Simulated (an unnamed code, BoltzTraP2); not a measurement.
## Strain and the band edges of Ba2SeS (invented, CuAu-ordered zincblende type)

What does a small strain do to the gap and valleys of Ba2SeS (invented, CuAu-ordered zincblende type)? The cell was relaxed beforehand at this level; its volume lies 10.6 % under that of the starting entry.

Program: the unnamed code. Level of theory: DFT PBE, scalar-relativistic, plane waves, PAW. Results are calculated unless marked as measured.

## Step 1: The starting structure

The structure is tetragonal, space group P-4m2 (No. 115). Conventional cell: a = 5.076 Å, b = 5.076 Å, c = 7.164 Å, α = 90.00°, β = 90.00°, γ = 90.00°. S has 4 Ba at 3.06 Å nearest. Nearest to Se lie 4 Ba at 3.16 Å. Ba has 2 S at 3.06 Å and 2 Se at 3.16 Å nearest. Farther neighbours and most contacts between anions are not listed.

## Step 2: Tighter thresholds

The runs that follow take small differences, which need a base closer to rest than an ordinary relaxation gives.

File input.yaml:

```yaml
crystal:
  lattice:
    - [5.0759515269, 0.0, 0.0]
    - [0.0, 5.0759515269, 0.0]
    - [0.0, 0.0, 7.1643494294]
  atoms:
    - { symbol: S, position: [0.0, 0.0, 0.0] }
    - { symbol: Se, position: [0.5, 0.5, 0.5] }
    - { symbol: Ba, position: [0.0, 0.5, 0.2380782305] }
    - { symbol: Ba, position: [0.5, 0.0, 0.7619217695] }
kpoints:
  mp_grid: { grid: [6, 6, 4] }
hamiltonian:
  xc: pbe
scf:
  occupations: { method: fixed }
output:
  forces: true
  stress: true
  eigenvalues: true
relax:
  adjacent_minimum: "off"
  f_tol: 0.001
  max_steps: 60
  cell: { stress_tol: 0.01 }
```

On the command line:

```sh
$ dft run input.yaml --threads 2 --pin off --max-ram 5120MiB --backend cpu --events-out ev --progress --plain --runs-dir out
```

Numbers of over 12 decimals in the logs are rounded to 6 here.

What it wrote:

```text
Engine: dft, x86_64-unknown-linux-gnu
Pseudopotentials: kind: paw
Pseudopotential: S, paw, valence charge 6, recommended cutoff 420 eV (normal), S.paw
Pseudopotential: Se, paw, valence charge 16, recommended cutoff 420 eV (normal), Se.paw
Pseudopotential: Ba, paw, valence charge 10, recommended cutoff 420 eV (normal), Ba.paw
Functional definition: PBE
  parameter kappa = 0.804
[...]
F+E_penalty+E_count = -18277.68453064 eV   max|allowed force component| = 5.363e-4 eV/Å   (the final SCF, on the basis selected at the relaxed cell)
  cell:  # Å, volume = 184.6717 Å³
    - [5.076451, 0.0, 0]
    - [0.0, 5.076451, 0.0]
    - [0, 0.0, 7.166051]
  atoms:
    - { symbol: S, position: [0, 0.0, 0] }
    - { symbol: Se, position: [0.500000, 0.500000, 0.500000] }
    - { symbol: Ba, position: [0, 0.500000, 0.238105] }
    - { symbol: Ba, position: [0.500000, 0.0, 0.761895] }
[key lines of the parts left out:]
SCF converged after 5 iterations
Free energy (F): -18277.684531 eV
Fermi energy:    3.296705 eV
P = ⅓ Tr σ = -0.0009 GPa (-0.009 kbar)
```

Elapsed: 19 s, on 2 threads of Intel Xeon Platinum 8375C at 2.90GHz (Ice Lake), shared host; peak memory 0.54 GiB; 38 s of CPU time.

Little changed from the start: no atom moved by 0.005 Å and no cell edge by 0.1 %.

This step gave:

| Item | Value |
| --- | --- |
| free energy | -18277.6845 eV |
| pressure | -9.49e-4 GPa |
| energy per atom | -4569.4211 eV |
| volume per atom | 46.17 Å³ |
| VBM k | -0.5, -0.5, -0.5 |
| CBM k | 0, 0, 0 |
| gap on the ground-state mesh | 2.556 eV |
| direct gap on the ground-state mesh | 2.570 eV |

## Step 3: Effective masses

Central differences along 13 directions give the curvature at each extremum. Two step lengths are used, which the caption names.

File input.yaml:

```yaml
crystal:
  lattice:
    - [5.0764506857, 0.0, 0.0]
    - [0.0, 5.0764506857, 0.0]
    - [0.0, 0.0, 7.1660513014]
  atoms:
    - { symbol: S, position: [0.0, 0.0, 0.0] }
    - { symbol: Se, position: [0.5, 0.5, 0.5] }
    - { symbol: Ba, position: [0.0, 0.5, 0.2381051615] }
    - { symbol: Ba, position: [0.5, 0.0, 0.7618948385] }
kpoints:
  mp_grid: { grid: [6, 6, 4] }
hamiltonian:
  xc: pbe
scf:
  occupations: { method: gaussian, width: 0.01 }
  n_extra_bands: 10
output:
  eigenvalues: true
  eigenstates:
    kpoints:
      - [0.0, 0.0, 0.0]
      - [0.006463538, 0.0, 0.0]
      - [0.0, 0.006463538, 0.0]
      - [0.0, 0.0, 0.0091241]
      - [0.004570411, 0.004570411, 0.0]
      - [0.004570411, -0.004570411, 0.0]
      - [0.004570411, 0.0, 0.006451713]
      - [0.004570411, 0.0, -0.006451713]
      [... 257 more points cut here ...]
checkpoint:
  read: start.run
  write: ck
  compress: false
  write_wavefunctions: false
  write_every: 100000
```

What it wrote:

```text
Warning: checkpoint.read: basis.xc_grid differs: saved 2, current 1 (points along each axis for each point of the dense box; where the key is left out runs that use forces, runs that use the stress, dielectric runs by a finite field, finite-displacement phonons, runs of phonons.displacement_patterns under a GGA or a meta-GGA, phonons by method: dfpt, dielectric runs by the response, runs on support functions, runs on [...]
[...]
--- Band table (eV; the first three rows and the last of 30) ---
  k-point 0: bands = [... 17 lower, 2.6125, 2.6426, 3.2828, 3.2828, 5.8530, 6.6425, 7.7028, 8.1461, ... 6 higher]
  k-point 1: bands = [... 17 lower, 2.6820, 2.6820, 3.1847, 3.1847, 6.3020, 6.6735, 7.7552, 8.0209, ... 6 higher]
  k-point 2: bands = [... 17 lower, 2.7956, 2.7956, 3.0434, 3.0434, 6.8899, 7.0404, 7.4415, 7.5840, ... 6 higher]
  k-point 29: bands = [... 17 lower, 2.8187, 2.8187, 3.2261, 3.2967, 6.5174, 6.6675, 7.4518, 7.4518, ... 6 higher]
[key lines of the parts left out:]
SCF converged after 3 iterations
Free energy (F): -18277.684669 eV
Fermi energy:    4.574863 eV
```

Wall time 42 s (2 threads); peak memory 0.98 GiB; 83 s of CPU time.

Numbers from this step:

- free energy: -18277.6847 eV
- energy per atom: -4569.4212 eV
- gap: 2.556 eV
- least direct gap at the extrema: 2.570 eV

Principal masses from central differences at 0.008 and 0.03 1/Å; none where several bands meet, where no mass tensor could be fitted or where the gap at the point is too small for a parabola. Band extrema:

```
      band     point      k1      k2    k3  valleys in the zone  degeneracy  E - E_VBM (eV)  direct gap there (eV)  m1 (m_e)  m2 (m_e)  m3 (m_e)  DOS mass of one valley (m_e)  conductivity mass (m_e)  non-parabolicity (1/eV)
conduction         Γ       0       0     0                    1           1           2.556                   2.57     0.373     0.389     0.389                         0.384                    0.384                        -
conduction         A    -0.5    -0.5  -0.5                    1           1           3.221                  3.221      1.23      1.23       9.6                          2.45                     1.74                        -
conduction  Γ-M 0.79  0.3944  0.3944     0                    4           1           3.241                  3.277      1.68      4.79      8.02                          4.01                     3.23                        -
   valence         A    -0.5    -0.5  -0.5                    1           1               0                  3.221      1.38      1.38      26.2                          3.69                     2.02                        -
   valence         Γ       0       0     0                    1           2          -0.014                   2.57         -         -         -                             -                        -                        -
```

The refined gap is 2.556 eV, within a few meV of the value on the ground-state mesh. Spin–orbit coupling is left out, and with these heavy atoms it can move the edges and change the masses.

## Step 4: Strained cell: uniform, +0.5 %

Uniform scaling of the cell gives the volume potentials and the stiffness against it.

The cell differs from the one that the last finished run ended in (a 5.076 → 5.102 Å, b 5.076 → 5.102 Å, c 7.166 → 7.202 Å).

File input.yaml:

```yaml
crystal:
  lattice:
    - [5.1018329391, 0.0, 0.0]
    - [0.0, 5.1018329391, 0.0]
    - [0.0, 0.0, 7.201881558]
  atoms:
    - { symbol: S, position: [0.0, 0.0, 0.0] }
    - { symbol: Se, position: [0.5, 0.5, 0.5] }
    - { symbol: Ba, position: [0.0, 0.5, 0.2381051615] }
    - { symbol: Ba, position: [0.5, 0.0, 0.7618948385] }
kpoints:
  mp_grid: { grid: [4, 4, 4] }
hamiltonian:
  xc: pbe
scf:
  occupations: { method: gaussian, width: 0.01 }
  n_extra_bands: 7
output:
  forces: true
  stress: true
  eigenvalues: true
  eigenstates:
    kpoints:
      - [0.0, 0.0, 0.0]
      - [0.5, 0.5, 0.5]
      - [-0.394419372, -0.394419372, 0.0]
      - [-0.394419372, 0.394419372, 0.0]
      - [0.5, 0.5, 0.5]
  write_potential: true
  volumetric_format: npy
relax:
  adjacent_minimum: "off"
  f_tol: 0.002
  max_steps: 30
```

What it wrote:

```text
[...]
k-point 17: bands = [... 17 lower, 2.7220, 2.7220, 3.1168, 3.1856, 6.4035, 6.5561, 7.3297, 7.3297, ... 3 higher]
--- Relaxed structure (3 steps of the walk, 3 accepted, 0 SCFs on fresh bases) ---
  F+E_penalty+E_count = -18277.68127464 eV   max|allowed force component| = 1.402e-5 eV/Å
  atoms:
    - { symbol: S, position: [0, 0.0, 0.0] }
    - { symbol: Se, position: [0.5, 0.5, 0.5] }
    - { symbol: Ba, position: [0, 0.5, 0.238162] }
    - { symbol: Ba, position: [0.5, 0.0, 0.761838] }
[key lines of the parts left out:]
SCF converged after 4 iterations
Free energy (F): -18277.681275 eV
Fermi energy:    4.454300 eV
P = ⅓ Tr σ = -0.3727 GPa (-3.727 kbar)
```

Run time: 12 s. Hardware: 2 threads; peak memory 0.52 GiB; 24 s of CPU time.

No atom moved by 0.005 Å in the relaxation.

A gap read on the k-mesh alone can miss the band edges.

From the run's Fermi level; bands 1 to 21 are filled. Levels at the listed points:

```
     k1       k2   k3  band 19 (eV)  band 20 (eV)  band 21 (eV)  band 22 (eV)  band 23 (eV)  band 24 (eV)
      0        0    0        -1.898        -1.282        -1.282         1.269         2.072         3.118
    0.5      0.5  0.5        -1.732        -1.337        -1.269         1.949         2.102         2.875
-0.3944  -0.3944    0        -1.379        -1.355        -1.304         1.969         2.132         3.031
-0.3944   0.3944    0        -1.379        -1.355        -1.304         1.969         2.132         3.031
    0.5      0.5  0.5        -1.732        -1.337        -1.269         1.949         2.102         2.875
```

The pressure is -0.37 GPa.

## Step 5: Strained cell: uniform, -0.5 %

The same strain reversed: the difference of the two runs gives the linear term.

The cell differs from the one that the last finished run ended in (a 5.102 → 5.051 Å, b 5.102 → 5.051 Å, c 7.202 → 7.130 Å).

Edit input.yaml of step 4 so:

```diff
@@ -2,5 +2,5 @@
   lattice:
-    - [5.1018329391, 0.0, 0.0]
-    - [0.0, 5.1018329391, 0.0]
-    - [0.0, 0.0, 7.201881558]
+    - [5.0510684323, 0.0, 0.0]
+    - [0.0, 5.0510684323, 0.0]
+    - [0.0, 0.0, 7.1302210449]
   atoms:
```

What it wrote:

```text
[...]
Crystal: 4 atoms, lattice volume = 181.915 Å³
Basis set: ecut = 420 eV, 3579 PW (Γ), exchange–correlation on 72×72×96 points (8 copies of the dense FFT grid, shifted against one another)
Bands: 28, of which v1, the nominal top of the filled ones, is band 21 counted from 1 (20 counted from 0)
Symmetry: 8 space group operations
[...]
k-point 17: bands = [... 17 lower, 2.9180, 2.9180, 3.3380, 3.4106, 6.6330, 6.7797, 7.5761, 7.5761, ... 3 higher]
--- Relaxed structure (3 steps of the walk, 3 accepted, 0 SCFs on fresh bases) ---
  F+E_penalty+E_count = -18277.68124274 eV   max|allowed force component| = 9.626e-5 eV/Å
  atoms:
    - { symbol: S, position: [0, 0.0, 0.0] }
    - { symbol: Se, position: [0.5, 0.5, 0.500000] }
    - { symbol: Ba, position: [0, 0.5, 0.238048] }
    - { symbol: Ba, position: [0.5, 0.0, 0.761952] }
[key lines of the parts left out:]
SCF converged after 4 iterations
Free energy (F): -18277.681243 eV
Fermi energy:    4.697714 eV
P = ⅓ Tr σ = 0.3940 GPa (3.940 kbar)
```

Wall time 11 s (2 threads); peak memory 0.51 GiB; 22 s of CPU time.

No atom moved by 0.005 Å in the relaxation.

From the run's Fermi level; bands 1 to 21 are filled. Levels at the listed points:

```
     k1       k2   k3  band 19 (eV)  band 20 (eV)  band 21 (eV)  band 22 (eV)  band 23 (eV)  band 24 (eV)
      0        0    0        -1.967        -1.302        -1.302         1.287         2.062         3.138
    0.5      0.5  0.5         -1.78         -1.36        -1.287         1.935         2.082         2.878
-0.3944  -0.3944    0        -1.407        -1.379        -1.325         1.956         2.113         3.044
-0.3944   0.3944    0        -1.407        -1.379        -1.325         1.956         2.113         3.044
    0.5      0.5  0.5         -1.78         -1.36        -1.287         1.935         2.082         2.878
```

The pressure is 0.39 GPa.

## Step 6: Strained cell: along x, +0.5 %

A stretch along x gives the potentials and stresses for that axis.

The cell differs from the one that the last finished run ended in (a 5.051 → 5.102 Å, b 5.051 → 5.076 Å, c 7.130 → 7.166 Å).

Edit input.yaml of step 5 so:

```diff
@@ -2,5 +2,5 @@
   lattice:
-    - [5.0510684323, 0.0, 0.0]
-    - [0.0, 5.0510684323, 0.0]
-    - [0.0, 0.0, 7.1302210449]
+    - [5.1018329391, 0.0, 0.0]
+    - [0.0, 5.0764506857, 0.0]
+    - [0.0, 0.0, 7.1660513014]
   atoms:
```

What it wrote:

```text
[...]
Crystal: 4 atoms, lattice volume = 185.595 Å³
Basis set: ecut = 420 eV, 3603 PW (Γ), exchange–correlation on 72×72×96 points (8 copies of the dense FFT grid, shifted against one another)
Bands: 28, of which v1, the nominal top of the filled ones, is band 21 counted from 1 (20 counted from 0)
Symmetry: 4 space group operations
[...]
--- Relaxed structure (3 steps of the walk, 3 accepted, 0 SCFs on fresh bases) ---
  F+E_penalty+E_count = -18277.68407436 eV   max|allowed force component| = 1.272e-3 eV/Å
  atoms:
    - { symbol: S, position: [0.0, 0.0, -0.000459974] }
    - { symbol: Se, position: [0.500000, 0.500000, 0.499493] }
    - { symbol: Ba, position: [0.0, 0.500000, 0.238547] }
    - { symbol: Ba, position: [0.500000, 0.0, 0.762420] }
[key lines of the parts left out:]
SCF converged after 2 iterations
Free energy (F): -18277.684074 eV
Fermi energy:    4.535250 eV
P = ⅓ Tr σ = -0.1289 GPa (-1.289 kbar)
```

It took 15 s on 2 threads; peak memory 0.54 GiB; 29 s of CPU time.

Hardly anything moved in the relaxation; the energy changed by under 0.2 meV an atom.

From the run's Fermi level; bands 1 to 21 are filled. Levels at the listed points:

```
     k1       k2   k3  band 19 (eV)  band 20 (eV)  band 21 (eV)  band 22 (eV)  band 23 (eV)  band 24 (eV)
      0        0    0        -1.921        -1.294        -1.288         1.274         2.072         3.127
    0.5      0.5  0.5        -1.748        -1.344        -1.274         1.942         2.094         2.871
-0.3944  -0.3944    0        -1.387        -1.365        -1.312         1.962         2.124         3.034
-0.3944   0.3944    0        -1.387        -1.365        -1.312         1.962         2.124         3.034
    0.5      0.5  0.5        -1.748        -1.344        -1.274         1.942         2.094         2.871
```

## Step 7: Strained cell: along x, -0.5 %

The opposite sign, so that central differences cancel the even orders.

The cell differs from the one that the last finished run ended in (a 5.102 → 5.051 Å).

Edit input.yaml of step 6 so:

```diff
@@ -2,3 +2,3 @@
   lattice:
-    - [5.1018329391, 0.0, 0.0]
+    - [5.0510684323, 0.0, 0.0]
     - [0.0, 5.0764506857, 0.0]
```

What it wrote:

```text
[...]
Crystal: 4 atoms, lattice volume = 183.748 Å³
Basis set: ecut = 420 eV, 3579 PW (Γ), exchange–correlation on 72×72×96 points (8 copies of the dense FFT grid, shifted against one another)
Bands: 28, of which v1, the nominal top of the filled ones, is band 21 counted from 1 (20 counted from 0)
Symmetry: 4 space group operations
[...]
k-point 26: bands = [... 17 lower, 2.8507, 2.8535, 3.2608, 3.3324, 6.5575, 6.7052, 7.4918, 7.4981, ... 3 higher]
--- Relaxed structure (3 steps of the walk, 3 accepted, 0 SCFs on fresh bases) ---
  F+E_penalty+E_count = -18277.68411319 eV   max|allowed force component| = 1.366e-3 eV/Å
  atoms:
    - { symbol: S, position: [0.0, 0.0, 0.000486641] }
    - { symbol: Se, position: [0.5, 0.5, 0.500531] }
    - { symbol: Ba, position: [0.0, 0.5, 0.237643] }
    - { symbol: Ba, position: [0.5, 0.0, 0.761339] }
[key lines of the parts left out:]
SCF converged after 2 iterations
Free energy (F): -18277.684113 eV
Fermi energy:    4.614489 eV
P = ⅓ Tr σ = 0.1271 GPa (1.271 kbar)
```

Wall time 15 s (2 threads); peak memory 0.55 GiB; 30 s of CPU time.

Hardly anything moved in the relaxation; the energy changed by under 0.2 meV an atom.

From the run's Fermi level; bands 1 to 21 are filled. Levels at the listed points:

```
     k1       k2   k3  band 19 (eV)  band 20 (eV)  band 21 (eV)  band 22 (eV)  band 23 (eV)  band 24 (eV)
      0        0    0        -1.944        -1.296         -1.29         1.282         2.062          3.13
    0.5      0.5  0.5        -1.761        -1.354        -1.282         1.943         2.091         2.877
-0.3944  -0.3944    0        -1.399        -1.369        -1.316         1.964         2.122         3.042
-0.3944   0.3944    0        -1.399        -1.369        -1.316         1.964         2.122         3.042
    0.5      0.5  0.5        -1.761        -1.354        -1.282         1.943         2.091         2.877
```

## Step 8: Strained cell: along z, +0.5 %

A stretch along z gives the potentials and stresses for that axis.

The cell differs from the one that the last finished run ended in (a 5.051 → 5.076 Å, c 7.166 → 7.202 Å).

Edit input.yaml of step 7 so:

```diff
@@ -2,5 +2,5 @@
   lattice:
-    - [5.0510684323, 0.0, 0.0]
+    - [5.0764506857, 0.0, 0.0]
     - [0.0, 5.0764506857, 0.0]
-    - [0.0, 0.0, 7.1660513014]
+    - [0.0, 0.0, 7.201881558]
   atoms:
```

What it wrote:

```text
[...]
Crystal: 4 atoms, lattice volume = 185.595 Å³
Basis set: ecut = 420 eV, 3605 PW (Γ), exchange–correlation on 72×72×100 points (8 copies of the dense FFT grid, shifted against one another)
Bands: 28, of which v1, the nominal top of the filled ones, is band 21 counted from 1 (20 counted from 0)
Symmetry: 8 space group operations
[...]
k-point 17: bands = [... 17 lower, 2.7878, 2.7878, 3.1846, 3.2557, 6.4823, 6.6321, 7.4147, 7.4147, ... 3 higher]
--- Relaxed structure (3 steps of the walk, 3 accepted, 0 SCFs on fresh bases) ---
  F+E_penalty+E_count = -18277.68418167 eV   max|allowed force component| = 6.175e-5 eV/Å
  atoms:
    - { symbol: S, position: [0, 0.0, 0] }
    - { symbol: Se, position: [0.5, 0.5, 0.500000] }
    - { symbol: Ba, position: [0, 0.5, 0.238206] }
    - { symbol: Ba, position: [0.5, 0.0, 0.761794] }
[key lines of the parts left out:]
SCF converged after 4 iterations
Free energy (F): -18277.684182 eV
Fermi energy:    4.532342 eV
P = ⅓ Tr σ = -0.1280 GPa (-1.280 kbar)
```

Wall time 11 s (2 threads); peak memory 0.52 GiB; 22 s of CPU time.

(Continued in part 2 of 2.)

[Launcher and loader lines and one remark on files are left out of these logs.]

[Logs are printed without paths, hosts, clocks, repeated set-up lines and the standing remarks that a program may print on its own settings, such as how far it seeks lower states.]

[Hosts, paths, dates, database ids (printed as entryN), source tags and the programs' standing remarks are cut or masked in the printed files.]
